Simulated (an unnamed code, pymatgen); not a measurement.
## Simulating diffraction from Cd2CoS2Cl2

Wanted: positions, intensities and indices of the lines of Cd2CoS2Cl2. A made-up structure: cell and coordinates come from a PBE relaxation of a made-up starting structure.

Library: pymatgen 2026.9.24; kinematic powder X-ray diffraction, neutral independent atoms without anomalous dispersion, Lorentz-polarisation factor of an unpolarised beam without monochromator.

## Run 1: Mo Kα (mean) X-rays, λ = 0.71073 Å

File sample.cif:

```cif
data_sample
_cell_length_a 4.71443
_cell_length_b 4.71443
_cell_length_c 13.36275
_cell_angle_alpha 90.0000
_cell_angle_beta 90.0000
_cell_angle_gamma 90.0000
_space_group_name_H-M_alt 'I4/mmm'
_space_group_IT_number 139
loop_
_space_group_symop_operation_xyz
  'x,y,z'
  '-x,-y,-z'
  '-y,x,z'
  'y,-x,-z'
  '-x,-y,z'
  'x,y,-z'
  'y,-x,z'
  '-y,x,-z'
  'x,-y,-z'
  '-x,y,z'
  '-y,-x,-z'
  'y,x,z'
  '-x,y,-z'
  'x,-y,z'
  'y,x,-z'
  '-y,-x,z'
  'x+1/2,y+1/2,z+1/2'
  '-x+1/2,-y+1/2,-z+1/2'
  '-y+1/2,x+1/2,z+1/2'
  'y+1/2,-x+1/2,-z+1/2'
  '-x+1/2,-y+1/2,z+1/2'
  'x+1/2,y+1/2,-z+1/2'
  'y+1/2,-x+1/2,z+1/2'
  '-y+1/2,x+1/2,-z+1/2'
  'x+1/2,-y+1/2,-z+1/2'
  '-x+1/2,y+1/2,z+1/2'
  '-y+1/2,-x+1/2,-z+1/2'
  'y+1/2,x+1/2,z+1/2'
  '-x+1/2,y+1/2,-z+1/2'
  'x+1/2,-y+1/2,z+1/2'
  'y+1/2,x+1/2,-z+1/2'
  '-y+1/2,-x+1/2,z+1/2'
loop_
_atom_site_label
_atom_site_type_symbol
_atom_site_fract_x
_atom_site_fract_y
_atom_site_fract_z
_atom_site_occupancy
  Cd1 Cd 0.500000 0.500000 0.11692 1
  Co1 Co 0.000000 0.000000 0.000000 1
  Cl1 Cl 0.000000 0.000000 0.19936 1
  S1 S 0.000000 0.500000 0.000000 1
```

run.py:

```python
from pymatgen.analysis.diffraction.xrd import XRDCalculator
from pymatgen.io.cif import CifParser

s = CifParser("sample.cif", occupancy_tolerance=1.01).parse_structures(primitive=False)[0]
print(s.composition.formula, "|", len(s), "sites | density %.3f g/cm^3" % s.density)
calc = XRDCalculator(wavelength="MoKa", debye_waller_factors={"Cd": 1.07, "Co": 1.48, "Cl": 2.05, "S": 1.95})
pat = calc.get_pattern(s, two_theta_range=(1, 30))
from math import pi
print("  2theta        Q        d        I  hkl")
for tt, d, i, hkls in zip(pat.x, pat.d_hkls, pat.y, pat.hkls):
    if i >= 0.1:
        print(f"{tt:8.3f} {2 * pi / d:8.4f} {d:8.4f} {i:8.2f}  " + " ".join("(" + " ".join(map(str, h["hkl"])) + ")x%d" % h["multiplicity"] for h in hkls))
```

```console
$ python run.py
```

```text
Cd4 Co2 S4 Cl4 | 14 sites | density 4.683 g/cm^3
  2theta        Q        d        I  hkl
   6.098   0.9404   6.6814    27.30  (0 0 2)x2
   9.169   1.4133   4.4459    32.10  (1 0 1)x8
  12.213   1.8808   3.3407     3.10  (0 0 4)x2
  12.239   1.8848   3.3336   100.00  (1 1 0)x4
  12.603   1.9406   3.2377    40.55  (1 0 3)x8
  13.684   2.1064   2.9829     2.46  (1 1 2)x8
  17.323   2.6627   2.3597    37.82  (1 1 4)x8
  17.342   2.6655   2.3572    77.80  (2 0 0)x4
  17.584   2.7025   2.3250    89.80  (1 0 5)x8
  18.363   2.8212   2.2271     1.05  (0 0 6)x2
  18.398   2.8265   2.2229     6.36  (2 0 2)x8
  19.650   3.0170   2.0826     9.82  (2 1 1)x16
  21.265   3.2623   1.9260     3.59  (2 0 4)x8
  21.495   3.2971   1.9057    19.12  (2 1 3)x16
  22.127   3.3929   1.8519     0.94  (1 1 6)x8
  23.172   3.5510   1.7694     2.60  (1 0 7)x8
  24.567   3.7616   1.6703     5.67  (0 0 8)x2
  24.620   3.7696   1.6668    24.18  (2 2 0)x4
  24.794   3.7958   1.6553    57.40  (2 1 5)x16
  25.361   3.8813   1.6189     1.19  (2 0 6)x8
  25.387   3.8851   1.6172     2.18  (2 2 2)x8
  26.323   4.0258   1.5607     2.02  (3 0 1)x8
  27.533   4.2074   1.4934     5.28  (1 1 8)x8
  27.568   4.2128   1.4915     1.71  (2 2 4)x8
  27.580   4.2145   1.4908    16.43  (3 1 0)x8
  27.749   4.2398   1.4820     4.08  (3 0 3)x8
  28.272   4.3182   1.4551     0.18  (3 1 2)x16
  29.065   4.4367   1.4162     3.36  (1 0 9)x8
  29.088   4.4401   1.4151     2.28  (2 1 7)x16
```

It took 1.2 s on 4 threads of Arm Neoverse V2, on a shared host, peak memory 0.18 GiB.

29 lines are printed; the strongest is 110 at 12.24° (d = 3.334 Å).

## Run 2: Mo Kα (mean) X-rays, λ = 0.71073 Å

Changes to sample.cif:

```diff
@@ -51,2 +51,4 @@
-  Cd1 Cd 0.500000 0.500000 0.11692 1
-  Co1 Co 0.000000 0.000000 0.000000 1
+  Cd1 Cd 0.500000 0.500000 0.11692 0.99
+  Co1 Co 0.500000 0.500000 0.11692 0.01
+  Co2 Co 0.000000 0.000000 0.000000 0.98
+  Cd2 Cd 0.000000 0.000000 0.000000 0.02
```

```console
$ python run.py
```

```text
Cd4 Co2 S4 Cl4 | 14 sites | density 4.683 g/cm^3
  2theta        Q        d        I  hkl
   6.098   0.9404   6.6814    27.82  (0 0 2)x2
   9.169   1.4133   4.4459    30.72  (1 0 1)x8
  12.213   1.8808   3.3407     2.93  (0 0 4)x2
  12.239   1.8848   3.3336   100.00  (1 1 0)x4
  12.603   1.9406   3.2377    40.80  (1 0 3)x8
  13.684   2.1064   2.9829     2.33  (1 1 2)x8
  17.323   2.6627   2.3597    37.05  (1 1 4)x8
  17.342   2.6655   2.3572    77.80  (2 0 0)x4
  17.584   2.7025   2.3250    89.89  (1 0 5)x8
  18.363   2.8212   2.2271     1.09  (0 0 6)x2
  18.398   2.8265   2.2229     6.49  (2 0 2)x8
  19.650   3.0170   2.0826     9.41  (2 1 1)x16
  21.265   3.2623   1.9260     3.42  (2 0 4)x8
  21.495   3.2971   1.9057    19.24  (2 1 3)x16
  22.127   3.3929   1.8519     0.88  (1 1 6)x8
  23.172   3.5510   1.7694     2.51  (1 0 7)x8
  24.567   3.7616   1.6703     5.67  (0 0 8)x2
  24.620   3.7696   1.6668    24.18  (2 2 0)x4
  24.794   3.7958   1.6553    57.45  (2 1 5)x16
  25.361   3.8813   1.6189     1.24  (2 0 6)x8
  25.387   3.8851   1.6172     2.23  (2 2 2)x8
  26.323   4.0258   1.5607     1.94  (3 0 1)x8
  27.533   4.2074   1.4934     5.29  (1 1 8)x8
  27.568   4.2128   1.4915     1.63  (2 2 4)x8
  27.580   4.2145   1.4908    16.43  (3 1 0)x8
  27.749   4.2398   1.4820     4.10  (3 0 3)x8
  28.272   4.3182   1.4551     0.16  (3 1 2)x16
  29.065   4.4367   1.4162     3.26  (1 0 9)x8
  29.088   4.4401   1.4151     2.20  (2 1 7)x16
```

Time and hardware: 1.2 s on 4 threads of Arm Neoverse V2, with other jobs on the host, peak memory 0.18 GiB.

29 lines are printed; the strongest is 110 at 12.24° (d = 3.334 Å), with Co on site 2 exchanged with Cd on site 1, x = 0.02.

## Run 3: Mo Kα (mean) X-rays, λ = 0.71073 Å

Changes to sample.cif:

```diff
@@ -51,4 +51,4 @@
-  Cd1 Cd 0.500000 0.500000 0.11692 0.99
-  Co1 Co 0.500000 0.500000 0.11692 0.01
-  Co2 Co 0.000000 0.000000 0.000000 0.98
-  Cd2 Cd 0.000000 0.000000 0.000000 0.02
+  Cd1 Cd 0.500000 0.500000 0.11692 0.95
+  Co1 Co 0.500000 0.500000 0.11692 0.05
+  Co2 Co 0.000000 0.000000 0.000000 0.9
+  Cd2 Cd 0.000000 0.000000 0.000000 0.1
```

```console
$ python run.py
```

```text
Cd4 Co2 S4 Cl4 | 14 sites | density 4.683 g/cm^3
  2theta        Q        d        I  hkl
   6.098   0.9404   6.6814    29.94  (0 0 2)x2
   9.169   1.4133   4.4459    25.53  (1 0 1)x8
  12.213   1.8808   3.3407     2.29  (0 0 4)x2
  12.239   1.8848   3.3336   100.00  (1 1 0)x4
  12.603   1.9406   3.2377    41.82  (1 0 3)x8
  13.684   2.1064   2.9829     1.88  (1 1 2)x8
  17.323   2.6627   2.3597    34.02  (1 1 4)x8
  17.342   2.6655   2.3572    77.80  (2 0 0)x4
  17.584   2.7025   2.3250    90.21  (1 0 5)x8
  18.363   2.8212   2.2271     1.26  (0 0 6)x2
  18.398   2.8265   2.2229     7.04  (2 0 2)x8
  19.650   3.0170   2.0826     7.85  (2 1 1)x16
  21.265   3.2623   1.9260     2.75  (2 0 4)x8
  21.495   3.2971   1.9057    19.72  (2 1 3)x16
  22.127   3.3929   1.8519     0.68  (1 1 6)x8
  23.172   3.5510   1.7694     2.14  (1 0 7)x8
  24.567   3.7616   1.6703     5.69  (0 0 8)x2
  24.620   3.7696   1.6668    24.18  (2 2 0)x4
  24.794   3.7958   1.6553    57.68  (2 1 5)x16
  25.361   3.8813   1.6189     1.46  (2 0 6)x8
  25.387   3.8851   1.6172     2.43  (2 2 2)x8
  26.323   4.0258   1.5607     1.62  (3 0 1)x8
  27.533   4.2074   1.4934     5.31  (1 1 8)x8
  27.568   4.2128   1.4915     1.32  (2 2 4)x8
  27.580   4.2145   1.4908    16.43  (3 1 0)x8
  27.749   4.2398   1.4820     4.21  (3 0 3)x8
  28.272   4.3182   1.4551     0.10  (3 1 2)x16
  29.065   4.4367   1.4162     2.86  (1 0 9)x8
  29.088   4.4401   1.4151     1.86  (2 1 7)x16
```

It took 1.2 s on 4 threads of Arm Neoverse V2, with other jobs on the host, peak memory 0.18 GiB.

29 lines are printed; the strongest is 110 at 12.24° (d = 3.334 Å), with Co on site 2 exchanged with Cd on site 1, x = 0.1.

## Run 4: Mo Kα (mean) X-rays, λ = 0.71073 Å

Changes to sample.cif:

```diff
@@ -51,4 +51,4 @@
-  Cd1 Cd 0.500000 0.500000 0.11692 0.95
-  Co1 Co 0.500000 0.500000 0.11692 0.05
-  Co2 Co 0.000000 0.000000 0.000000 0.9
-  Cd2 Cd 0.000000 0.000000 0.000000 0.1
+  Cd1 Cd 0.500000 0.500000 0.11692 0.925
+  Co1 Co 0.500000 0.500000 0.11692 0.075
+  Co2 Co 0.000000 0.000000 0.000000 0.85
+  Cd2 Cd 0.000000 0.000000 0.000000 0.15
```

```console
$ python run.py
```

```text
Cd4 Co2 S4 Cl4 | 14 sites | density 4.683 g/cm^3
  2theta        Q        d        I  hkl
   6.098   0.9404   6.6814    31.31  (0 0 2)x2
   9.169   1.4133   4.4459    22.53  (1 0 1)x8
  12.213   1.8808   3.3407     1.93  (0 0 4)x2
  12.239   1.8848   3.3336   100.00  (1 1 0)x4
  12.603   1.9406   3.2377    42.46  (1 0 3)x8
  13.684   2.1064   2.9829     1.62  (1 1 2)x8
  17.323   2.6627   2.3597    32.20  (1 1 4)x8
  17.342   2.6655   2.3572    77.80  (2 0 0)x4
  17.584   2.7025   2.3250    90.42  (1 0 5)x8
  18.363   2.8212   2.2271     1.37  (0 0 6)x2
  18.398   2.8265   2.2229     7.40  (2 0 2)x8
  19.650   3.0170   2.0826     6.95  (2 1 1)x16
  21.265   3.2623   1.9260     2.37  (2 0 4)x8
  21.495   3.2971   1.9057    20.03  (2 1 3)x16
  22.127   3.3929   1.8519     0.56  (1 1 6)x8
  23.172   3.5510   1.7694     1.93  (1 0 7)x8
  24.567   3.7616   1.6703     5.70  (0 0 8)x2
  24.620   3.7696   1.6668    24.18  (2 2 0)x4
  24.794   3.7958   1.6553    57.82  (2 1 5)x16
  25.361   3.8813   1.6189     1.61  (2 0 6)x8
  25.387   3.8851   1.6172     2.56  (2 2 2)x8
  26.323   4.0258   1.5607     1.44  (3 0 1)x8
  27.533   4.2074   1.4934     5.33  (1 1 8)x8
  27.568   4.2128   1.4915     1.14  (2 2 4)x8
  27.580   4.2145   1.4908    16.43  (3 1 0)x8
  27.749   4.2398   1.4820     4.28  (3 0 3)x8
  29.065   4.4367   1.4162     2.62  (1 0 9)x8
  29.088   4.4401   1.4151     1.67  (2 1 7)x16
```

Run time: 1.2 s on 4 threads of Arm Neoverse V2, with other jobs on the host, peak memory 0.18 GiB.

28 lines are printed; the strongest is 110 at 12.24° (d = 3.334 Å), with Co on site 2 exchanged with Cd on site 1, x = 0.15.

## Run 5: Mo Kα (mean) X-rays, λ = 0.71073 Å

Changes to sample.cif:

```diff
@@ -51,4 +51,4 @@
-  Cd1 Cd 0.500000 0.500000 0.11692 0.925
-  Co1 Co 0.500000 0.500000 0.11692 0.075
-  Co2 Co 0.000000 0.000000 0.000000 0.85
-  Cd2 Cd 0.000000 0.000000 0.000000 0.15
+  Cd1 Cd 0.500000 0.500000 0.11692 0.9
+  Co1 Co 0.500000 0.500000 0.11692 0.1
+  Co2 Co 0.000000 0.000000 0.000000 0.8
+  Cd2 Cd 0.000000 0.000000 0.000000 0.2
```

```console
$ python run.py
```

```text
Cd4 Co2 S4 Cl4 | 14 sites | density 4.683 g/cm^3
  2theta        Q        d        I  hkl
   6.098   0.9404   6.6814    32.70  (0 0 2)x2
   9.169   1.4133   4.4459    19.71  (1 0 1)x8
  12.213   1.8808   3.3407     1.60  (0 0 4)x2
  12.239   1.8848   3.3336   100.00  (1 1 0)x4
  12.603   1.9406   3.2377    43.10  (1 0 3)x8
  13.684   2.1064   2.9829     1.38  (1 1 2)x8
  17.323   2.6627   2.3597    30.42  (1 1 4)x8
  17.342   2.6655   2.3572    77.80  (2 0 0)x4
  17.584   2.7025   2.3250    90.63  (1 0 5)x8
  18.363   2.8212   2.2271     1.49  (0 0 6)x2
  18.398   2.8265   2.2229     7.76  (2 0 2)x8
  19.650   3.0170   2.0826     6.11  (2 1 1)x16
  21.265   3.2623   1.9260     2.02  (2 0 4)x8
  21.495   3.2971   1.9057    20.33  (2 1 3)x16
  22.127   3.3929   1.8519     0.46  (1 1 6)x8
  23.172   3.5510   1.7694     1.73  (1 0 7)x8
  24.567   3.7616   1.6703     5.70  (0 0 8)x2
  24.620   3.7696   1.6668    24.18  (2 2 0)x4
  24.794   3.7958   1.6553    57.96  (2 1 5)x16
  25.361   3.8813   1.6189     1.76  (2 0 6)x8
  25.387   3.8851   1.6172     2.69  (2 2 2)x8
  26.323   4.0258   1.5607     1.26  (3 0 1)x8
  27.533   4.2074   1.4934     5.34  (1 1 8)x8
  27.568   4.2128   1.4915     0.98  (2 2 4)x8
  27.580   4.2145   1.4908    16.43  (3 1 0)x8
  27.749   4.2398   1.4820     4.34  (3 0 3)x8
  29.065   4.4367   1.4162     2.40  (1 0 9)x8
  29.088   4.4401   1.4151     1.49  (2 1 7)x16
```

It took 1.2 s on 4 threads of Arm Neoverse V2, on a shared host, peak memory 0.18 GiB.

28 lines are printed; the strongest is 110 at 12.24° (d = 3.334 Å), with Co on site 2 exchanged with Cd on site 1, x = 0.2.

**Reading.** The cell of run 1 is tetragonal, I4/mmm. All indices obey h+k+l=2n, so the lattice is body-centred (I). The space group sets no further condition on zones or rows. Absences alone leave I4, I-4, I4/m, I422, I4mm, I-4m2, I-42m and I4/mmm; intensities must choose among them.

[Logs are printed without paths, hosts, clocks, repeated set-up lines and the standing remarks that a program may print on its own settings, such as how far it seeks lower states.]

[A formula made up here can match a known compound.]
